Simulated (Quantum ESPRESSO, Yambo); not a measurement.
Two runs on WS2 (2H monolayer).

The cell holds 3 atoms: 1 W and 2 S. Its edges and angles: a = 3.187 Å, b = 3.187 Å, c = 16.000 Å, α = 90.0°, β = 90.0°, γ = 120.0°. Vacuum lies along c.

```xyz
3
Lattice="3.1871 0.0000 0.0000 -1.5935 2.7601 0.0000 0.0000 0.0000 16.0000" Properties=species:S:1:pos:R:3
W     0.0000    1.8400    8.0000
S     1.5935    0.9200    9.5714
S     1.5935    0.9200    6.4286
```

The structure was relaxed with PBE. The runs that relaxed it are not among those shown. Spin-orbit coupling is left out unless a run names it.

The first (Yambo, G0W0 on PBE, norm-conserving files, 9×9×1 mesh, 99 bands, screening to 129.3 eV, Godby-Needs plasmon pole) moved the gap on the mesh from 1.81 eV to 2.87 eV.

Q: What gap does the second give (Yambo, G0W0 on PBE, norm-conserving files, 9×9×1 mesh, 200 bands, screening to 163.3 eV, Godby-Needs plasmon pole)?

2.83 eV, that is −0.03 eV from the first. More bands and a higher cutoff deepen the correlation part, unequally for the two edges.

In the G0W0 run levels were corrected at 2 k points alone, so a gap called «on the mesh» is the least over those, and an edge elsewhere would be missed.

The many-body steps are scalar-relativistic: spin-orbit coupling is not in them.

Wall times in the study that this comes from, which may hold more runs than are used here (PBE, WS2, 3 atoms, cutoff 62 Ry), all on 4 MPI ranks of Arm Neoverse V2, shared host:

| program | run | k-mesh | bands | wall time |
| --- | --- | --- | --- | --- |
| Quantum ESPRESSO's pw.x | SCF | 12×12×1 | – | 13 s |
| Quantum ESPRESSO's pw.x | states at fixed density | 9×9×1 | 200 | 51 s |

Each time is that of one step. Some steps read the files of earlier runs, which need not all be listed here.

[Paths, hosts, dates, memory and timing lines, banners, echoed tables and standing remarks are left out of the program output.]

[Logs are printed without paths, hosts, clocks, repeated set-up lines and the standing remarks that a program may print on its own settings, such as how far it seeks lower states.]

[Runs of the session that timed out or met a known fault of the program may be left out.]

[Hosts, paths, dates, database ids (printed as entryN), source tags and the programs' standing remarks are cut or masked in the printed files.]

[This study's Quantum ESPRESSO runs used version 7.5.]
